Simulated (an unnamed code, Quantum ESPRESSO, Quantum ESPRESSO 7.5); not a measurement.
# Complex bands of MgSe, rock salt type, lattice constant set to 5.182 Å

Aim: how fast states decay in the gap of MgSe, rock salt type, lattice constant set to 5.182 Å.

Program: Quantum ESPRESSO 7.5. Level of theory: plane-wave DFT, PBEsol, GBRV ultrasoft pseudopotentials (cross-check by the unnamed code with PAW datasets). Results are calculated unless marked as measured.

The structure was built from a prototype and need not be the compound's stable phase.

### Step 1. Set-up

Symmetry: Fm-3m, No. 225, cubic system. Conventional cell: a = 5.182 Å, b = 5.182 Å, c = 5.182 Å, α = 90.00°, β = 90.00°, γ = 90.00°. Nearest to Mg lie 6 Se at 2.59 Å. Nearest to Se lie 6 Mg at 2.59 Å. Farther neighbours and most contacts between anions are not listed.

### Step 2. SCF with pw.x

pwcond needs a cell whose third axis lies along the current and stands perpendicular to the other two.

File scf.in:

```
&control
  prefix = 'scf'
  outdir = './out'
  pseudo_dir = './pseudo'
  calculation = 'scf'
  tprnfor = .true.
/
&system
  ibrav = 0
  nat = 4
  ntyp = 2
  ecutwfc = 40
  ecutrho = 200
  occupations = 'fixed'
  nbnd = 20
/
&electrons
  conv_thr = 1e-09
  mixing_beta = 0.6
  electron_maxstep = 120
/
ATOMIC_SPECIES
  Mg  24.3050  mg_pbesol_v1.4.uspp.F.UPF
  Se  78.9710  se_pbesol_v1.uspp.F.UPF
CELL_PARAMETERS angstrom
  3.66422734010869 0.00000000000000 0.00000000000000
  0.00000000000000 3.66422734010869 0.00000000000000
  0.00000000000000 0.00000000000000 5.18200000000000
ATOMIC_POSITIONS crystal
  Mg  0.000000000000 0.000000000000 0.000000000000
  Se  0.500000000000 0.500000000000 0.000000000000
  Mg  0.500000000000 0.500000000000 0.500000000000
  Se  0.000000000000 0.000000000000 0.500000000000
K_POINTS automatic
  6 6 6 0 0 0
```

On the command line:

```
$ OMP_NUM_THREADS=1 mpirun -n 2 pw.x -nk 2 -in scf.in > scf.out
```

What it wrote:

```text
Program PWSCF v.7.5 starts
[citation notice left out]

     Parallel version (MPI & OpenMP), running on       2 processor cores
     Number of MPI processes:                 2
     Threads/MPI process:                     1

     MPI processes distributed on     1 nodes
[...]
Current dimensions of program PWSCF are:
     Max number of different atomic species (ntypx) = 10
     Max number of k-points (npk) =  40000
     Max angular momentum in pseudopotentials (lmaxx) =  4
     Found identity + ( -0.5000 -0.5000 -0.5000) symmetry
     This is a supercell, fractional translations are disabled
     Message from routine setup:
     using ibrav=0 with symmetry is DISCOURAGED, use correct ibrav instead

     K-points division:     npool     =       2
     Subspace diagonalization in iterative solution of the eigenvalue problem:
     a serial algorithm will be used

     G-vector sticks info
     --------------------
     sticks:   dense  smooth     PW     G-vecs:    dense   smooth      PW
     Sum         761     609    185                22365    15983    2773

     Using Slab Decomposition

     bravais-lattice index     =            0
     lattice parameter (alat)  =       6.9244  a.u.
     unit-cell volume          =     469.5251 (a.u.)^3
     number of atoms/cell      =            4
     number of atomic types    =            2
     number of electrons       =        32.00
     number of Kohn-Sham states=           20
     kinetic-energy cutoff     =      40.0000  Ry
     charge density cutoff     =     200.0000  Ry
     scf convergence threshold =      1.0E-09
     mixing beta               =       0.6000
     number of iterations used =            8  plain     mixing
     Exchange-correlation= SLA  PW   PSX  PSC
                           (   1   4  10   8   0   0   0)

     celldm(1)=   6.924386  celldm(2)=   0.000000  celldm(3)=   0.000000
     celldm(4)=   0.000000  celldm(5)=   0.000000  celldm(6)=   0.000000

     crystal axes: (cart. coord. in units of alat)
               a(1) = (   1.000000   0.000000   0.000000 )
               a(2) = (   0.000000   1.000000   0.000000 )
               a(3) = (   0.000000   0.000000   1.414214 )

     reciprocal axes: (cart. coord. in units 2 pi/alat)
               b(1) = (  1.000000  0.000000  0.000000 )
               b(2) = (  0.000000  1.000000  0.000000 )
               b(3) = (  0.000000  0.000000  0.707107 )

     PseudoPot. # 1 for Mg read from file:
     ./pseudo/mg_pbesol_v1.4.uspp.F.UPF
     Pseudo is Ultrasoft, Zval = 10.0
     Generated by new atomic code, or converted to UPF format
     Using radial grid of  821 points,  7 beta functions with:
                l(1) =   0
                l(2) =   0
                l(3) =   0
                l(4) =   1
                l(5) =   1
                l(6) =   2
                l(7) =   2
     Q(r) pseudized with  8 coefficients,  rinner =    1.200   1.200   1.200
                                                       1.200   1.200

     PseudoPot. # 2 for Se read from file:
     ./pseudo/se_pbesol_v1.uspp.F.UPF
     Pseudo is Ultrasoft + core correction, Zval =  6.0
     Generated by new atomic code, or converted to UPF format
     Using radial grid of  877 points,  6 beta functions with:
                l(1) =   0
                l(2) =   0
                l(3) =   1
                l(4) =   1
                l(5) =   2
                l(6) =   2
     Q(r) pseudized with  8 coefficients,  rinner =    1.300   1.300   1.300
                                                       1.300   1.300

     atomic species   valence    mass     pseudopotential
     Mg               10.00    24.30500     Mg( 1.00)
     Se                6.00    78.97100     Se( 1.00)

     16 Sym. Ops., with inversion, found

   Cartesian axes

     site n.     atom                  positions (alat units)
         1        Mg     tau(   1) = (   0.0000000   0.0000000   0.0000000  )
         2        Se     tau(   2) = (   0.5000000   0.5000000   0.0000000  )
         3        Mg     tau(   3) = (   0.5000000   0.5000000   0.7071068  )
         4        Se     tau(   4) = (   0.0000000   0.0000000   0.7071068  )

     number of k points=    40
                       cart. coord. in units 2pi/alat
        k(    1) = (   0.0000000   0.0000000   0.0000000), wk =   0.0092593
        k(    2) = (   0.0000000   0.0000000   0.1178511), wk =   0.0185185
        k(    3) = (   0.0000000   0.0000000   0.2357023), wk =   0.0185185
        k(    4) = (   0.0000000   0.0000000  -0.3535534), wk =   0.0092593
        k(    5) = (   0.0000000   0.1666667   0.0000000), wk =   0.0370370
        k(    6) = (   0.0000000   0.1666667   0.1178511), wk =   0.0740741
        k(    7) = (   0.0000000   0.1666667   0.2357023), wk =   0.0740741
        k(    8) = (   0.0000000   0.1666667  -0.3535534), wk =   0.0370370
        k(    9) = (   0.0000000   0.3333333   0.0000000), wk =   0.0370370
        k(   10) = (   0.0000000   0.3333333   0.1178511), wk =   0.0740741
[...]
k(   40) = (  -0.5000000  -0.5000000  -0.3535534), wk =   0.0092593

     Dense  grid:    22365 G-vectors     FFT dimensions: (  32,  32,  45)

     Smooth grid:    15983 G-vectors     FFT dimensions: (  27,  27,  40)

     Estimated max dynamical RAM per process >      67.09 MB

     Estimated total dynamical RAM >     128.71 MB

     Initial potential from superposition of free atoms

     starting charge      31.3994, renormalised to      32.0000
     Starting wfcs are   18 randomized atomic wfcs +    2 random wfcs

     total cpu time spent up to now is        2.0 secs

     per-process dynamical memory:    35.5 Mb

     Self-consistent Calculation

     iteration #  1     ecut=    40.00 Ry     beta= 0.60
     Davidson diagonalization with overlap
     ethr =  1.00E-02,  avg # of iterations =  5.7

     Threshold (ethr) on eigenvalues was too large:
     Diagonalizing with lowered threshold

     Davidson diagonalization with overlap
     ethr =  8.12E-04,  avg # of iterations =  1.0

     total cpu time spent up to now is        5.1 secs

     total energy              =    -337.12723223 Ry
     estimated scf accuracy    <       0.25750861 Ry

     iteration #  2     ecut=    40.00 Ry     beta= 0.60
[...]
total energy              =    -337.18069072 Ry
     estimated scf accuracy    <       0.00956748 Ry

     iteration #  3     ecut=    40.00 Ry     beta= 0.60
[...]
total energy              =    -337.18112264 Ry
     estimated scf accuracy    <       0.00101834 Ry

     iteration #  4     ecut=    40.00 Ry     beta= 0.60
[...]
total energy              =    -337.18117548 Ry
     estimated scf accuracy    <       0.00001797 Ry

     iteration #  5     ecut=    40.00 Ry     beta= 0.60
[...]
total energy              =    -337.18119180 Ry
     estimated scf accuracy    <       0.00000079 Ry

     iteration #  6     ecut=    40.00 Ry     beta= 0.60
[...]
total energy              =    -337.18119204 Ry
     estimated scf accuracy    <       0.00000005 Ry

     iteration #  7     ecut=    40.00 Ry     beta= 0.60
[...]
total energy              =    -337.18119205 Ry
     estimated scf accuracy    <          1.8E-09 Ry

     iteration #  8     ecut=    40.00 Ry     beta= 0.60
[...]
End of self-consistent calculation

          k = 0.0000 0.0000 0.0000 (  1963 PWs)   bands (ev):

   -66.7898 -66.7892 -33.7618 -33.7577 -33.7577 -33.7548 -33.7548 -33.7548
    -5.9143  -3.9294   2.8098   5.8037   5.8037   8.0149   8.0153   8.0153
    10.0084  11.3480  11.6369  15.2588

          k = 0.0000 0.0000 0.1179 (  1976 PWs)   bands (ev):

   -66.7898 -66.7893 -33.7613 -33.7575 -33.7575 -33.7552 -33.7550 -33.7550
    -5.8110  -4.1093   3.0841   5.9091   5.9091   7.3440   7.7919   7.7919
    10.3097  11.4930  12.3900  14.6443

          k = 0.0000 0.0000 0.2357 (  2012 PWs)   bands (ev):

   -66.7897 -66.7893 -33.7600 -33.7570 -33.7570 -33.7565 -33.7555 -33.7555
    -5.5140  -4.5497   3.8213   6.1015   6.2166   6.2166   7.2707   7.2707
    11.1799  11.9253  13.4658  13.5822

          k = 0.0000 0.0000-0.3536 (  1996 PWs)   bands (ev):

   -66.7896 -66.7894 -33.7584 -33.7581 -33.7563 -33.7563 -33.7562 -33.7562
    -5.0656  -5.0655   4.8691   4.8692   6.6947   6.6947   6.6948   6.6948
    12.4909  12.4910  12.6333  12.6333

          k = 0.0000 0.1667 0.0000 (  1986 PWs)   bands (ev):

   -66.7897 -66.7892 -33.7612 -33.7586 -33.7574 -33.7560 -33.7552 -33.7548
    -5.7102  -3.9117   3.0624   4.6902   5.9861   6.6027   7.5464   7.9662
    10.6884  12.7486  12.8302  14.7511

          k = 0.0000 0.1667 0.1179 (  1993 PWs)   bands (ev):

   -66.7897 -66.7893 -33.7611 -33.7581 -33.7572 -33.7568 -33.7550 -33.7550
    -5.6121  -4.0639   3.1584   4.9838   5.9432   6.0849   7.7791   7.7794
    10.9394  12.6557  12.9649  15.3761

[...]
highest occupied, lowest unoccupied level (ev):     8.0153   10.0084

!    total energy              =    -337.18119205 Ry
     estimated scf accuracy    <          3.1E-10 Ry

     The total energy is the sum of the following terms:
     one-electron contribution =    -191.73510199 Ry
     hartree contribution      =     101.24753783 Ry
     xc contribution           =     -92.63603141 Ry
     ewald contribution        =    -154.05759647 Ry

     convergence has been achieved in   8 iterations

     Forces acting on atoms (cartesian axes, Ry/au):

     atom    1 type  1   force =     0.00000000    0.00000000    0.00000000
     atom    2 type  2   force =     0.00000000    0.00000000    0.00000000
     atom    3 type  1   force =     0.00000000    0.00000000    0.00000000
     atom    4 type  2   force =     0.00000000    0.00000000    0.00000000

     Total force =     0.000000     Total SCF correction =     0.000000

[...]
=------------------------------------------------------------------------------=
   JOB DONE.
=------------------------------------------------------------------------------=
```

The job ended after 19 s (2 MPI ranks of AMD EPYC 7R43, shared host; peak memory 0.22 GiB).

Read from the output:

| Item | Value |
| --- | --- |
| free energy | -4587.5838 eV |
| valence top, on the run's zero | 8.015 eV |
| conduction bottom, on the run's zero | 10.01 eV |
| gap by band count | 1.993 eV |

The run needed 8 iterations to bring the estimated error under 1e-09 Ry.

(Part 1 of 3 ends here.)

[Logs are printed without paths, hosts, clocks, repeated set-up lines and the standing remarks that a program may print on its own settings, such as how far it seeks lower states.]

[Hosts, paths, dates, database ids (printed as entryN), source tags and the programs' standing remarks are cut or masked in the printed files.]

[Maps of the electrostatic potential energy from the unnamed code leave out the sawtooth potential of an applied field or a dipole correction, so their vacuum need not be flat; planar profiles and work functions include it.]
